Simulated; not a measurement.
# HfB2/GaN/NbN: conductance against the thickness of the layer, part 2 of 7

Wanted: T(E), the conductance and its decay constant for HfB2/GaN/NbN. The lower electrode is HfB2 AlB2(0001), the upper one NbN rock salt(111); the barrier is GaN zinc blende(111) (whole bilayers). In the first transport cell, after relaxation, the nearest pair of electrode and barrier is Hf–N at 2.09 Å, along the normal, at the lower face and Nb–Ga at 3.04 Å, at a slant, at the upper one. All share a net of side 3.217 Å, which strains the lower electrode by +2.1 %, the upper one by +2.9 % and the barrier by +0.0 %, against typed lattice constants near PBE's. The first steps treat the bulk electrodes alone.

PBE DFT, plane waves, PAW files (the session's first sound run).

So far: The starting structure; The strained electrode, 3 atoms, electrode HfB2 AlB2(0001); The strained electrode, 6 atoms, electrode NbN rock salt(111).

## 4. Relaxing the interfaces

System of this step: HfB2/GaN/NbN. The cell holds 16 atoms: 4 B, 2 Hf, 5 N, 3 Ga and 2 Nb. Cell: a = 3.217 Å, b = 3.217 Å, c = 35.568 Å, α = 90.0°, β = 90.0°, γ = 120.0°. Vacuum lies along c.

Tunnelling depends exponentially on distance, so the interfaces are relaxed first. A short slab in vacuum serves: only the barrier and the layers next to it are taken over, and later cells can add or drop layers in the barrier's middle. The dipole correction removes the field that unlike faces would set up across the vacuum.

input.yaml

```yaml
crystal:
  lattice:
    - [3.217, 0.0, 0.0]
    - [-1.6085, 2.786003724, 0.0]
    - [0.0, 0.0, 35.5676032411]
  atoms:
    - { symbol: B, position: [0.33333333, 0.66666667, 0.2249237866] }
    - { symbol: B, position: [0.66666667, 0.33333333, 0.2249237866] }
    - { symbol: Hf, position: [0.0, 0.0, 0.2732548163] }
    - { symbol: B, position: [0.33333333, 0.66666667, 0.321585846] }
    - { symbol: B, position: [0.66666667, 0.33333333, 0.321585846] }
    - { symbol: Hf, position: [0.0, 0.0, 0.3699168757] }
    - { symbol: "N", position: [0.0, 0.0, 0.4404867137] }
    - { symbol: Ga, position: [0.33333333, 0.66666667, 0.4589525045] }
    - { symbol: "N", position: [0.33333333, 0.66666667, 0.5143498769] }
    - { symbol: Ga, position: [0.66666667, 0.33333333, 0.5328156677] }
    - { symbol: "N", position: [0.66666667, 0.33333333, 0.5882130401] }
    - { symbol: Ga, position: [0.0, 0.0, 0.6066788308] }
    - { symbol: Nb, position: [0.33333333, 0.66666667, 0.6696625345] }
    - { symbol: "N", position: [0.66666667, 0.33333333, 0.7048004275] }
    - { symbol: Nb, position: [0.0, 0.0, 0.7399383205] }
    - { symbol: "N", position: [0.33333333, 0.66666667, 0.7750762134] }
kpoints:
  mp_grid: { grid: [8, 8, 1] }
scf:
  occupations: { method: fermi_dirac, width: 0.1 }
  max_iter: 150
hamiltonian:
  xc: pbe
efield:
  axis: 3
  dipole_correction: true
relax:
  f_tol: 0.04
  max_steps: 60
output:
  forces: true
```

Started as:

```console
$ dft run input.yaml --threads 4 --pin off --max-ram 10240MiB --backend cpu --events-out ev --progress --plain --runs-dir out
```

Numbers of over 12 decimals in the logs are rounded to 6 here.

Log:

```text
[...]
Crystal: 16 atoms, lattice volume = 318.777 Å³
Basis set: ecut = 420 eV, 6323 PW (Γ), exchange–correlation on 48×48×480 points (8 copies of the dense FFT grid, shifted against one another)
Bands: 93, of which v1, the nominal top of the filled ones, is band 77 counted from 1 (76 counted from 0)
Symmetry: 6 space group operations
[...]
k-points: 10 of 64 (time reversal used)
[...]
SCF iter   1: F=—  HF=-54446.224966 eV  |F-HF|=—  |Δ(HF+E_count)|=         —  Δρ=1.26e-2  dr2=4.50e1  ethr=1.77e-3  p=-0.087 e·Å  D=-4.96e-2 V/Å  ΔV_dip=1.76 eV  dr2_dipole=3.71e1  V_vac-E_F(+/−)=7.28/5.52 eV  ⟨swp⟩=7.4  Hψ=4042  notcnv=0  defer=9
efield: sawtooth ramp at fractional position 0.9500 (placed from the atoms, in the widest stretch of the axis that holds none; the zero of the levels goes with the place), width 0.1000; the density the first Hamiltonian is built on has a dipole p = -0.087 e·Å; the dipole correction subtracts the counter field D = -4.96e-2 V/Å, which shifts the + side's vacuum level by +1.76 eV against the − side's; the planar-averaged density in the ramp window peaks in size at 8.2e-5 e/Å³
[...]
SCF iter   2: F=—  HF=-54448.474268 eV  |F-HF|=—  |Δ(HF+E_count)|=    2.25e0  Δρ=3.57e-2  dr2=2.73e2  ethr=1.77e-3  p=0.051 e·Å  D=2.91e-2 V/Å  ΔV_dip=-1.03 eV  dr2_dipole=2.35e2  V_vac-E_F(+/−)=7.34/8.37 eV  ⟨swp⟩=3.3  Hψ=1290  notcnv=0  defer=21  recentre
[...]
SCF iter  10: F=-54445.715432 eV  HF=-54445.715476 eV  |F-HF|=4.39e-5  |Δ(HF+E_count)|=   4.50e-7  Δρ=1.36e-5  dr2=2.14e-5  ethr=2.60e-8  p=-0.066 e·Å  D=-3.75e-2 V/Å  ΔV_dip=1.34 eV  dr2_dipole=2.29e-5  V_vac-E_F(+/−)=7.54/6.21 eV  ⟨swp⟩=4.7  Hψ=3237  notcnv=0
SCF 1 converged in 10 iterations: F = -54445.715432 eV  dr2 = 2.14e-5
[...]
relax step   1: F+E_penalty+E_count = -54445.71543158 eV  Δ(F+E_penalty+E_count) = +0.000e0 eV  max|allowed force component| = 4.334e0 eV/Å  Δτ_max = 0.0000 Å  (10 SCF iters, dr2 threshold 4.00e-5 eV, accepted)
[...]
SCF iter   1: F=—  HF=-54447.430953 eV  |F-HF|=—  |Δ(HF+E_count)|=         —  Δρ=1.54e-2  dr2=1.21e0  ethr=7.45e-4  p=-0.066 e·Å  D=-3.75e-2 V/Å  ΔV_dip=1.33 eV  dr2_dipole=1.89e-1  V_vac-E_F(+/−)=7.49/6.16 eV  ⟨swp⟩=1.9  Hψ=3815  notcnv=0  defer=23
efield: sawtooth ramp at fractional position 0.9500 (handed on by an earlier solve), width 0.1000; the density the first Hamiltonian is built on has a dipole p = -0.066 e·Å; the dipole correction subtracts the counter field D = -3.75e-2 V/Å, which shifts the + side's vacuum level by +1.33 eV against the − side's; the planar-averaged density in the ramp window peaks in size at 7.0e-6 e/Å³
[...]
SCF iter   2: F=—  HF=-54447.322204 eV  |F-HF|=—  |Δ(HF+E_count)|=   1.09e-1  Δρ=1.18e-2  dr2=5.61e-1  ethr=7.45e-4  p=0.025 e·Å  D=1.41e-2 V/Å  ΔV_dip=-0.50 eV  dr2_dipole=1.46e-2  V_vac-E_F(+/−)=5.56/6.06 eV  ⟨swp⟩=3.6  Hψ=2205  notcnv=0  defer=24
[...]
SCF iter   7: F=-54447.174857 eV  HF=-54447.174870 eV  |F-HF|=1.31e-5  |Δ(HF+E_count)|=   2.56e-5  Δρ=3.43e-5  dr2=1.33e-5  ethr=6.49e-8  p=-0.016 e·Å  D=-9.04e-3 V/Å  ΔV_dip=0.32 eV  dr2_dipole=3.45e-6  V_vac-E_F(+/−)=6.37/6.05 eV  ⟨swp⟩=3.9  Hψ=4271  notcnv=0
SCF 2 converged in 7 iterations: F = -54447.174857 eV  dr2 = 1.33e-5
relax step   2: F+E_penalty+E_count = -54447.17485729 eV  Δ(F+E_penalty+E_count) = -1.459e0 eV  max|allowed force component| = 1.294e0 eV/Å  Δτ_max = 0.1926 Å  (7 SCF iters, dr2 threshold 1.00e-4 eV, accepted)
[...]
SCF iter   8: F=-54447.439679 eV  HF=-54447.439693 eV  |F-HF|=1.38e-5  |Δ(HF+E_count)|=   1.16e-5  Δρ=2.93e-5  dr2=8.20e-6  ethr=6.49e-8  p=0.012 e·Å  D=6.73e-3 V/Å  ΔV_dip=-0.24 eV  dr2_dipole=7.22e-6  V_vac-E_F(+/−)=5.74/5.98 eV  ⟨swp⟩=3.6  Hψ=3794  notcnv=0
SCF 3 converged in 8 iterations: F = -54447.439679 eV  dr2 = 8.20e-6
relax step   3: F+E_penalty+E_count = -54447.43967897 eV  Δ(F+E_penalty+E_count) = -2.648e-1 eV  max|allowed force component| = 1.393e0 eV/Å  Δτ_max = 0.1965 Å  (8 SCF iters, dr2 threshold 1.00e-4 eV, accepted)
[...]
relax step   4: F+E_penalty+E_count = -54447.50273345 eV  Δ(F+E_penalty+E_count) = -6.305e-2 eV  max|allowed force component| = 6.520e-1 eV/Å  Δτ_max = 0.0848 Å  (6 SCF iters, dr2 threshold 1.00e-4 eV, accepted)
[...]
relax step   5: F+E_penalty+E_count = -54447.51973639 eV  Δ(F+E_penalty+E_count) = -1.700e-2 eV  max|allowed force component| = 1.337e-1 eV/Å  Δτ_max = 0.0374 Å  (6 SCF iters, dr2 threshold 9.32e-5 eV, accepted)
SCF iter   1: F=—  HF=-54447.521100 eV  |F-HF|=—  |Δ(HF+E_count)|=         —  Δρ=5.22e-4  dr2=2.99e-3  ethr=1.41e-5  p=0.004 e·Å  D=2.35e-3 V/Å  ΔV_dip=-0.08 eV  dr2_dipole=1.77e-3  V_vac-E_F(+/−)=5.90/5.99 eV  ⟨swp⟩=2.2  Hψ=1906  notcnv=0  defer=21
[...]
SCF iter   7: F=-54447.520556 eV  HF=-54447.520556 eV  |F-HF|=4.58e-9  |Δ(HF+E_count)|=   1.08e-7  Δρ=1.83e-6  dr2=1.95e-8  ethr=6.49e-11  p=0.003 e·Å  D=1.91e-3 V/Å  ΔV_dip=-0.07 eV  dr2_dipole=1.05e-10  V_vac-E_F(+/−)=5.92/5.98 eV  ⟨swp⟩=4.6  Hψ=3202  notcnv=0
SCF 6 converged in 7 iterations: F = -54447.520556 eV  dr2 = 1.95e-8
relax step   6: F+E_penalty+E_count = -54447.52055593 eV  Δ(F+E_penalty+E_count) = -8.195e-4 eV  max|allowed force component| = 1.445e-2 eV/Å  Δτ_max = 0.0100 Å  (7 SCF iters, accepted)
SCF converged after 7 iterations
Free energy (F): -54447.520556 eV
[...]
Internal energy: -54447.343783 eV  (E = F + TS)
E sigma→0 (E₀):  -54447.432169 eV
Entropy (-TS):   -0.176773 eV (-11.048 meV/atom)
Fermi energy:    6.101077 eV
Dipole field:    D = 0.001899 V/Å  (p = 0.003346 e·Å, saw-weighted, corrected)
Work function:   Φ+ = 5.9161 eV   Φ− = 5.9836 eV
Levels:          The Fermi level and band energies are counted from a zero that moves with the ramp; work functions are not
[...]
--- Forces (eV/Å), atoms counted from 1 ---
  atom   1  B      0.00000000    -0.00000000    -0.00055486
  atom   2  B      0.00000000     0.00000000    -0.00027195
  atom   3  Hf     0.00000000    -0.00000000     0.00109329
  atom   4  B      0.00000000    -0.00000000    -0.00107333
  atom   5  B     -0.00000000     0.00000000     0.00183230
  atom   6  Hf    -0.00000000    -0.00000000     0.00351397
  atom   7  N      0.00000000    -0.00000000    -0.01319165
  atom   8  Ga    -0.00000000     0.00000000     0.00677829
  atom   9  N      0.00000000    -0.00000000    -0.01429043
  atom  10  Ga     0.00000000     0.00000000     0.01052848
  atom  11  N     -0.00000000     0.00000000     0.00262668
  atom  12  Ga     0.00000000     0.00000000     0.00739008
  atom  13  Nb    -0.00000000    -0.00000000     0.01444891
  atom  14  N      0.00000000     0.00000000    -0.00915955
  atom  15  Nb     0.00000000    -0.00000000    -0.01069951
  atom  16  N      0.00000000    -0.00000000     0.00102105
  max |Σ_I F_I| component: 8.23e-6 eV/Å
--- Relaxed structure (6 steps of the walk, 6 accepted, 0 SCFs on fresh bases) ---
  F+E_penalty+E_count = -54447.52055593 eV   max|allowed force component| = 1.445e-2 eV/Å
  atoms:
    - { symbol: B, position: [0.333333, 0.666667, 0.231912] }
    - { symbol: B, position: [0.666667, 0.333333, 0.231907] }
    - { symbol: Hf, position: [-1.589141934470083e-17, -2.153948316866167e-17, 0.276730] }
    - { symbol: B, position: [0.333333, 0.666667, 0.326605] }
    - { symbol: B, position: [0.666667, 0.333333, 0.326620] }
    - { symbol: Hf, position: [-1.2519219982949016e-17, -2.1539483168661678e-17, 0.375771] }
    - { symbol: N, position: [-2.9059753996813567e-17, -2.153948316866169e-17, 0.434671] }
    - { symbol: Ga, position: [0.333333, 0.666667, 0.453766] }
    - { symbol: N, position: [0.333333, 0.666667, 0.508370] }
    - { symbol: Ga, position: [0.666667, 0.333333, 0.527766] }
    - { symbol: N, position: [0.666667, 0.333333, 0.582344] }
    - { symbol: Ga, position: [-2.436437629082838e-17, -2.153948316866182e-17, 0.604176] }
    - { symbol: Nb, position: [0.333333, 0.666667, 0.671971] }
    - { symbol: N, position: [0.666667, 0.333333, 0.704519] }
    - { symbol: Nb, position: [-1.657864866013538e-17, -2.1539483168665677e-17, 0.742928] }
    - { symbol: N, position: [0.333333, 0.666667, 0.767109] }
```

Elapsed: 44 s, on 4 threads of Arm Neoverse V1, shared host; peak memory 0.97 GiB; 2.9 min of CPU time.

Step by step:

```tsv
step	energy less that of the first step (eV)	largest force component (eV/Å)
1	0.0000	4.3338
2	-1.4594	1.2940
3	-1.7242	1.3928
4	-1.7873	0.6520
5	-1.8043	0.1337
6	-1.8051	0.0144
```

Forces are held to the 6 operations that the run works with; a distortion that breaks them can't arise in this run.

The atoms that moved most (Å):

```tsv
atom	dx	dy	dz	length
N16	0.000	0.000	-0.283	0.283
B1	0.000	0.000	0.249	0.249
B2	0.000	0.000	0.248	0.248
N9	0.000	0.000	-0.213	0.213
N11	0.000	0.000	-0.209	0.209
Hf6	0.000	0.000	0.208	0.208
N7	0.000	0.000	-0.207	0.207
Ga8	0.000	0.000	-0.184	0.184
```

This step gave:

* free energy: -54447.5206 eV
* Fermi energy: 6.101 eV
* work function, upper face: 5.916 eV
* work function, lower face: 5.984 eV
* dipole moment: 0.003346 e·Å
* dipole field: 0.001899 V/Å

The largest force component on a free atom ends at 0.014 eV/Å. The work functions of the outer faces are 5.98 and 5.92 eV.

[end of part 2 of 7]

[Logs are printed without paths, hosts, clocks, repeated set-up lines and the standing remarks that a program may print on its own settings, such as how far it seeks lower states.]

[Hosts, paths, dates, database ids (printed as entryN), source tags and the programs' standing remarks are cut or masked in the printed files.]
